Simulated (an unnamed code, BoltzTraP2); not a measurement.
**Band extrema and thermoelectric coefficients of SiGeC2 (invented, CuAu-ordered zincblende type)**

Wanted: the gap, valleys, effective masses and constant-relaxation-time transport of SiGeC2 (invented, CuAu-ordered zincblende type).

Main program and level: unnamed code; DFT PBEsol, scalar-relativistic, plane waves, PAW.

Report form: the programs' logs are mostly left out.

## Step 1: Starting point

The structure is tetragonal, space group P-4m2 (No. 115). The conventional cell has a = 3.176 Å, b = 3.176 Å, c = 4.492 Å, α = 90.00°, β = 90.00°, γ = 90.00°. Nearest to Si lie 4 C at 1.95 Å. Nearest to Ge lie 4 C at 1.95 Å. Nearest to C lie 2 Si at 1.95 Å and 2 Ge at 1.95 Å. Farther neighbours are not listed.

## Step 2: A first look on a coarse mesh

A coarse mesh with broad smearing shows cheaply whether there is a gap and how far the cell is from rest. The later settings follow from it.

input.yaml reads:

```yaml
crystal:
  lattice:
    - [3.17617, 0.0, 0.0]
    - [0.0, 3.17617, 0.0]
    - [0.0, 0.0, 4.49179]
  atoms:
    - { symbol: Si, position: [0.0, 0.0, 0.0] }
    - { symbol: Ge, position: [0.5, 0.5, 0.5] }
    - { symbol: C, position: [0.0, 0.5, 0.25] }
    - { symbol: C, position: [0.5, 0.0, 0.75] }
kpoints:
  mp_grid: { grid: [6, 6, 4] }
hamiltonian:
  xc: pbesol
scf:
  occupations: { method: gaussian, width: 0.1 }
output:
  forces: true
  stress: true
  eigenvalues: true
```

Launch:

```bash
> dft run input.yaml --threads 2 --pin off --max-ram 5120MiB --backend cpu --events-out ev --progress --plain --runs-dir out
```

The job ended after 1.1 s (2 threads of Arm Neoverse V2, shared host; peak memory 0.32 GiB; 2 s of CPU time).

A gap read on the k-mesh alone can miss the band edges.

This step gave:

```yaml
free_energy: -5367.9963 eV
pressure: -3.643 GPa
energy_per_atom: -1341.9991 eV
volume_per_atom: 11.33 Å³
vbm_k: 0, 0, 0
cbm_k: -0.5, -0.5, 0
gap_on_the_ground_state_mesh: 1.388 eV
direct_gap_on_the_ground_state_mesh: 1.489 eV
```

Force by atom:

```csv
atom,x (eV/Å),y (eV/Å),z (eV/Å),size
Si1,0.00,0.00,0.00,0.00
Ge2,0.00,0.00,0.00,0.00
C3,0.00,0.00,-1.58,1.58
C4,0.00,0.00,1.58,1.58
```

The cell starts stretched (-3.6 GPa), and the mesh shows a gap of 1.39 eV.

## Step 3: Rough relaxation

The start is far from rest, so a rough relaxation on the coarse mesh comes first.

Edit input.yaml of step 2 so:

```diff
@@ -20 +20,6 @@
   eigenvalues: true
+relax:
+  adjacent_minimum: "off"
+  f_tol: 0.05
+  max_steps: 80
+  cell: { stress_tol: 0.5 }
```

Elapsed: 5.7 s, on 2 threads; peak memory 0.34 GiB; 11 s of CPU time.

The steps of the relaxation:

```csv
step,energy less that of the first step (eV),largest force component (eV/Å),pressure (GPa),volume (Å³)
1,0.0000,1.5779,-3.64,45.31
2,-0.0930,0.6218,-1.92,44.80
3,-0.1111,0.0293,0.34,44.29
4,-0.1112,0.0027,0.00,44.36
5*,-0.1099,0.0033,-0.05,44.36
```

Relaxation steps marked * repeat the geometry before them on a plane-wave basis chosen anew for their cell, so energy and pressure can jump there.

Forces are held to the 8 operations that the run works with; a distortion that breaks them can't arise in this run.

```csv
"conventional cell, symmetrised",before,after,change
a (Å),3.176,3.158,-0.6 %
b (Å),3.176,3.158,-0.6 %
c (Å),4.492,4.449,-1.0 %
volume (Å³/atom),11.33,11.09,-2.1 %
```

The atoms that moved most (Å, as changes of fractional coordinates times the final cell):

```csv
atom,dx,dy,dz,length
C4,0.000,0.000,0.061,0.061
C3,0.000,0.000,-0.061,0.061
```

The relaxed structure:

```cif
data_structure
_symmetry_space_group_name_H-M 'P 1'
_symmetry_Int_Tables_number 1
_cell_length_a 3.1578
_cell_length_b 3.1578
_cell_length_c 4.4487
_cell_angle_alpha 90.000
_cell_angle_beta 90.000
_cell_angle_gamma 90.000
_cell_volume 44.36
loop_
_atom_site_label
_atom_site_type_symbol
_atom_site_fract_x
_atom_site_fract_y
_atom_site_fract_z
_atom_site_occupancy
Si1 Si 0.00000 0.00000 0.00000 1
Ge2 Ge 0.50000 0.50000 0.50000 1
C3 C 0.00000 0.50000 0.23631 1
C4 C 0.50000 0.00000 0.76369 1
```

Numbers from this step:

- free energy: -5368.1062 eV
- pressure: -0.05283 GPa
- energy per atom: -1342.0265 eV
- volume per atom: 11.09 Å³
- gap on the ground-state mesh: 1.387 eV
- direct gap on the ground-state mesh: 1.748 eV

The relaxation ends with a largest force component of 0.0033 eV/Å and a pressure of -0.05 GPa.

## Step 4: Relaxing the structure

Gaps and masses hang on the geometry, which is therefore relaxed at this level first.

input.yaml reads:

```yaml
crystal:
  lattice:
    - [3.1578139926, 0.0, 0.0]
    - [0.0, 3.1578139926, 0.0]
    - [0.0, 0.0, 4.44874657]
  atoms:
    - { symbol: Si, position: [0.0, 0.0, 0.0] }
    - { symbol: Ge, position: [0.5, 0.5, 0.5] }
    - { symbol: C, position: [0.0, 0.5, 0.23631292] }
    - { symbol: C, position: [0.5, 0.0, 0.76368708] }
kpoints:
  mp_grid: { grid: [8, 8, 6] }
hamiltonian:
  xc: pbesol
scf:
  occupations: { method: gaussian, width: 0.02 }
output:
  forces: true
  stress: true
  eigenvalues: true
  write_density: true
  write_potential: true
  elf: true
  volumetric_format: npy
relax:
  adjacent_minimum: "off"
  f_tol: 0.005
  max_steps: 80
  cell: { stress_tol: 0.05 }
```

Wall time 8.4 s (2 threads); peak memory 0.37 GiB; 16 s of CPU time.

Little changed from the start: no atom moved by 0.005 Å and no cell edge by 0.1 %.

This step gave:

| Property | Result |
| --- | --- |
| free energy | -5368.1128 eV |
| pressure | -0.01043 GPa |
| energy per atom | -1342.0282 eV |
| gap on the ground-state mesh | 1.380 eV |
| direct gap on the ground-state mesh | 1.753 eV |

ELF in the ac plane at fractional y = 0.000, with atoms of Si and C within 0.2 Å of it. It is the smooth field of the valence electrons, not physical close to the nuclei.

Ten even steps from '0' (0.01) to '9' (0.93):
```
3247999888999742
1269999888999962
2489999767999984
3589998424899985
4579986101689975
3467875101578764
1246776323677642
0124677666776421
0013567777765310
0001356777653100
0000235565532000
0000113343311000
0000001222100000
0000000111000000
0000000000000000
1111000000000111
3321100000001123
4432110000011234
3333210000012333
2222221111122222
1112333222333211
3112455545554211
5214787777787412
```
Columns run along a (3.2 Å), rows up along c (4.5 Å). Atoms in or near the plane, at fractional coordinates: Si at (0.00, 0.00), C at (0.50, 0.76).

Electrostatic potential energy in the ac plane at fractional y = 0.000, with atoms of Si and C within 0.2 Å of it. With pseudopotentials it is smooth inside the atoms' cores, unlike the true potential.

Ten even steps from '0' (-56 eV) to '9' (14 eV):
```
0014789999987410
1135788777887531
3357886434688753
6678873000378876
8888862000268888
9999862000268999
9999974101479999
9999986444689999
9999998878899999
9999999999999999
9999999999999999
9999999999999999
9999999999999999
9999999999999999
9999999999999999
9999999999999999
9999999999999999
8889999999999988
6678899999998876
3357899999998753
1125789999987521
0014689999986410
0013689999986310
```
Columns run along a (3.2 Å; values clipped at the 3rd and 97th percentile), rows up along c (4.5 Å). Atoms in or near the plane, at fractional coordinates: Si at (0.00, 0.00), C at (0.50, 0.76).

Valence density in the ac plane at fractional y = 0.000, with atoms of Si and C within 0.2 Å of it. It is the smooth field of the valence electrons, not physical close to the nuclei.

Ten even steps from '0' (0.0 e/Å³) to '9' (1.8 e/Å³):
```
0012333333333210
0123445555544321
1123457787754321
1123568999865321
1123479999974321
0112368999863211
0011247898742110
0001235676532100
0000123444321000
0000012222210000
0000001111100000
0000000000000000
0000000000000000
0000000000000000
0000000000000000
0000000000000000
0000000000000000
1110000000000011
1111000000000111
1111000000000111
0011100000001110
0001111111111100
0001222111222100
```
Columns run along a (3.2 Å), rows up along c (4.5 Å). Atoms in or near the plane, at fractional coordinates: Si at (0.00, 0.00), C at (0.50, 0.76).

## Step 5: Tight relaxation

The runs that follow take small differences, which need a base closer to rest than an ordinary relaxation gives.

input.yaml reads:

```yaml
crystal:
  lattice:
    - [3.1560482726, 0.0, 0.0]
    - [0.0, 3.1560482726, 0.0]
    - [0.0, 0.0, 4.4529622398]
  atoms:
    - { symbol: Si, position: [0.0, 0.0, 0.0] }
    - { symbol: Ge, position: [0.5, 0.5, 0.5] }
    - { symbol: C, position: [0.0, 0.5, 0.2363399404] }
    - { symbol: C, position: [0.5, 0.0, 0.7636600596] }
kpoints:
  mp_grid: { grid: [8, 8, 6] }
hamiltonian:
  xc: pbesol
scf:
  occupations: { method: fixed }
output:
  forces: true
  stress: true
  eigenvalues: true
relax:
  adjacent_minimum: "off"
  f_tol: 0.001
  max_steps: 60
  cell: { stress_tol: 0.01 }
```

Wall time 6.2 s (2 threads); peak memory 0.36 GiB.

Little changed from the start: no atom moved by 0.005 Å and no cell edge by 0.1 %.

Numbers from this step:

```yaml
pressure: -0.003411 GPa
```

## Step 6: Bands over the whole zone

Transport needs the bands over the whole zone. They are solved at fixed density on 18×18×14 points, with empty bands.

input.yaml reads:

```yaml
crystal:
  lattice:
    - [3.1559940732, 0.0, 0.0]
    - [0.0, 3.1559940732, 0.0]
    - [0.0, 0.0, 4.452963974]
  atoms:
    - { symbol: Si, position: [0.0, 0.0, 0.0] }
    - { symbol: Ge, position: [0.5, 0.5, 0.5] }
    - { symbol: C, position: [0.0, 0.5, 0.2363449543] }
    - { symbol: C, position: [0.5, 0.0, 0.7636550457] }
kpoints:
  mp_grid: { grid: [8, 8, 6] }
  band_path:
    path:
      - [[0.0, 0.0, 0.0], [0.0, 0.5, 0.0], [0.5, 0.5, 0.0], [0.0, 0.0, 0.0], [0.0, 0.0, 0.5], [0.0, 0.5, 0.5], [0.5, 0.5, 0.5], [0.0, 0.0, 0.5]]
      - [[0.0, 0.5, 0.0], [0.0, 0.5, 0.5]]
      - [[0.5, 0.5, 0.0], [0.5, 0.5, 0.5]]
    npoints: 8
hamiltonian:
  xc: pbesol
scf:
  occupations: { method: gaussian, width: 0.01 }
  n_extra_bands: 10
output:
  eigenvalues: true
  boltztrap: { nscf_kmesh: [18, 18, 14] }
checkpoint:
  read: start.run
  write: ck
  compress: false
  write_wavefunctions: false
  write_every: 100000
```

It took 16 s on 2 threads; peak memory 0.44 GiB.

The electronic bands at the labelled points (eV, zero at the Fermi level of the run; v1 is the highest filled band, c1 the lowest empty one):

```csv
point,v4,v3,v2,v1,c1,c2,c3,c4
Γ,-4.20,-1.03,-0.69,-0.69,1.06,2.89,4.06,5.97
halfway,-3.60,-3.55,-2.38,-0.93,2.25,5.06,5.64,6.49
X,-5.36,-5.17,-2.37,-1.85,3.96,4.90,6.73,7.16
halfway,-4.83,-4.69,-4.17,-3.84,2.64,3.02,4.25,5.82
M,-4.26,-4.12,-4.12,-4.00,0.69,0.69,2.23,3.80
halfway,-5.61,-4.29,-2.81,-2.76,2.87,4.40,4.65,7.86
Γ,-4.20,-1.03,-0.69,-0.69,1.06,2.89,4.06,5.97
halfway,-3.85,-2.04,-1.46,-1.46,1.36,3.51,4.79,5.12
Z,-3.09,-3.09,-2.56,-2.56,2.50,3.27,4.77,5.15
halfway,-2.73,-2.60,-2.42,-2.15,3.73,4.42,5.79,6.46
R,-2.29,-2.04,-1.84,-1.65,3.19,4.00,5.86,6.13
halfway,-4.79,-4.63,-3.15,-3.13,4.19,4.58,5.43,6.05
A,-5.89,-5.59,-5.59,-5.55,4.55,4.55,6.82,8.16
halfway,-5.29,-5.27,-2.24,-1.88,4.23,4.48,6.64,7.52
Z,-3.09,-3.09,-2.56,-2.56,2.50,3.27,4.77,5.15
jump to X,-5.36,-5.17,-2.37,-1.85,3.96,4.90,6.73,7.16
halfway,-3.39,-3.33,-2.33,-1.76,4.22,4.40,5.90,6.01
R,-2.29,-2.04,-1.84,-1.65,3.19,4.00,5.86,6.13
jump to M,-4.26,-4.12,-4.12,-4.00,0.69,0.69,2.23,3.80
halfway,-5.00,-4.95,-4.95,-4.91,2.34,2.34,4.04,5.26
A,-5.89,-5.59,-5.59,-5.55,4.55,4.55,6.82,8.16
```

The path shows an indirect gap of 1.38 eV (valence top at Γ, conduction bottom at M). The least direct gap is 1.75 eV.

## Step 7: Locating the extrema

An extremum need not lie on a mesh point. Small steps around each candidate give slope and curvature, and a Newton step moves towards the true extremum.

input.yaml, the sections that differ from step 6:

```yaml
kpoints:
  mp_grid: { grid: [8, 8, 6] }
output:
  eigenvalues: true
  eigenstates:
    kpoints:
      - [0.0, 0.0, 0.071428571]
      - [0.025312146, 0.0, 0.071428571]
      - [0.0, 0.025312146, 0.071428571]
      - [0.0, 0.0, 0.107142857]
      - [0.01789839, 0.01789839, 0.071428571]
      - [0.01789839, -0.01789839, 0.071428571]
      - [0.01789839, 0.0, 0.096682385]
      - [0.01789839, 0.0, 0.046174758]
      - [0.0, 0.01789839, 0.096682385]
      - [0.0, 0.01789839, 0.046174758]
      - [-0.025312146, 0.0, 0.071428571]
      - [0.0, -0.025312146, 0.071428571]
      - [0.0, 0.0, 0.035714286]
      - [-0.01789839, -0.01789839, 0.071428571]
      - [-0.01789839, 0.01789839, 0.071428571]
      - [-0.01789839, 0.0, 0.046174758]
      - [-0.01789839, 0.0, 0.096682385]
      - [0.0, -0.01789839, 0.046174758]
      - [0.0, -0.01789839, 0.096682385]
# crystal, hamiltonian, scf, checkpoint: as in step 6
```

It took 3.5 s on 2 threads; peak memory 0.36 GiB; 6.8 s of CPU time.

## Step 8: Search between mesh points

input.yaml, the sections that differ from step 7:

```yaml
output:
  eigenvalues: true
  eigenstates:
    kpoints:
      - [0.0, 0.0, 0.052500404]
      - [0.008437382, 0.0, 0.052500404]
      - [0.0, 0.008437382, 0.052500404]
      - [0.0, 0.0, 0.064405166]
      - [0.00596613, 0.00596613, 0.052500404]
      - [0.00596613, -0.00596613, 0.052500404]
      - [0.00596613, 0.0, 0.060918342]
      - [0.00596613, 0.0, 0.044082466]
      - [0.0, 0.00596613, 0.060918342]
      - [0.0, 0.00596613, 0.044082466]
      - [-0.008437382, 0.0, 0.052500404]
      - [0.0, -0.008437382, 0.052500404]
      - [0.0, 0.0, 0.040595642]
      - [-0.00596613, -0.00596613, 0.052500404]
      - [-0.00596613, 0.00596613, 0.052500404]
      - [-0.00596613, 0.0, 0.044082466]
      - [-0.00596613, 0.0, 0.060918342]
      - [0.0, -0.00596613, 0.044082466]
      - [0.0, -0.00596613, 0.060918342]
# crystal, kpoints, hamiltonian, scf, checkpoint: as in step 7
```

The job ended after 3.3 s (2 threads; peak memory 0.36 GiB; 6.4 s of CPU time).

## Step 9: Curvature at the band edges

The curvature is taken from levels at small steps around each extremum, in 13 directions and at two step lengths.

input.yaml, the sections that differ from step 8:

```yaml
output:
  eigenvalues: true
  eigenstates:
    kpoints:
      - [-0.5, -0.5, 0.0]
      - [-0.495981664, -0.5, 0.0]
      - [-0.5, -0.495981664, 0.0]
      - [-0.5, -0.5, 0.00566969]
      - [-0.497158607, -0.497158607, 0.0]
      - [-0.497158607, -0.502841393, 0.0]
      - [-0.497158607, -0.5, 0.004009076]
      - [-0.497158607, -0.5, -0.004009076]
      [... 151 more points cut here ...]
# crystal, kpoints, hamiltonian, scf, checkpoint: as in step 8
```

The job ended after 7.8 s (2 threads; peak memory 0.36 GiB; 15 s of CPU time).

Numbers from this step:

* gap: 1.380 eV
* least direct gap at the extrema: 1.753 eV

Principal masses from central differences at 0.008 and 0.03 1/Å; none where several bands meet, where no mass tensor could be fitted or where the gap at the point is too small for a parabola. Band extrema:

```csv
band,point,k1,k2,k3,valleys in the zone,degeneracy,E - E_VBM (eV),direct gap there (eV),m1 (m_e),m2 (m_e),m3 (m_e),DOS mass of one valley (m_e),conductivity mass (m_e),non-parabolicity (1/eV)
conduction,M,-0.5,-0.5,0,1,2,1.38,4.692,-,-,-,-,-,-
conduction,Γ-Z 0.11,0,0,0.0567,2,1,1.751,1.799,0.334,0.334,2.58,0.661,0.471,-
valence,Γ,0,0,0,1,2,0,1.753,-,-,-,-,-,-
```

Cartesian directions of the cell. Directional masses, by row:

```csv
band,point,branch from the edge,offset from the edge (eV),m along 100 (m_e),m along 010 (m_e),m along 001 (m_e),m along 110 (m_e),m along 101 (m_e),m along 011 (m_e),m along 111 (m_e)
conduction,M,1,0,0.398,0.398,0.228,0.787,0.29,0.29,0.433
conduction,M,2,0,0.322,0.322,0.228,0.23,0.267,0.267,0.229
conduction,Γ-Z 0.11,1,0,0.336,0.336,2.91,0.336,0.586,0.586,0.47
valence,Γ,1,0,5.63,5.63,0.509,0.52,0.935,0.935,0.516
valence,Γ,2,0,0.193,0.193,0.509,0.291,0.28,0.28,0.34
```

The band alignment (eV, zero at the valence-band maximum):

```csv
,energy (eV)
conduction M,1.38
conduction M,1.38
conduction Γ-Z 0.11,1.75
valence Γ,0.00
valence Γ,0.00
```

The refined gap is 1.380 eV, within a few meV of the value on the ground-state mesh.

[end of part 1 of 2]

[Launcher and loader lines and one remark on files are left out of these logs.]

[Logs are printed without paths, hosts, clocks, repeated set-up lines and the standing remarks that a program may print on its own settings, such as how far it seeks lower states.]

[Hosts, paths, dates, database ids (printed as entryN), source tags and the programs' standing remarks are cut or masked in the printed files.]
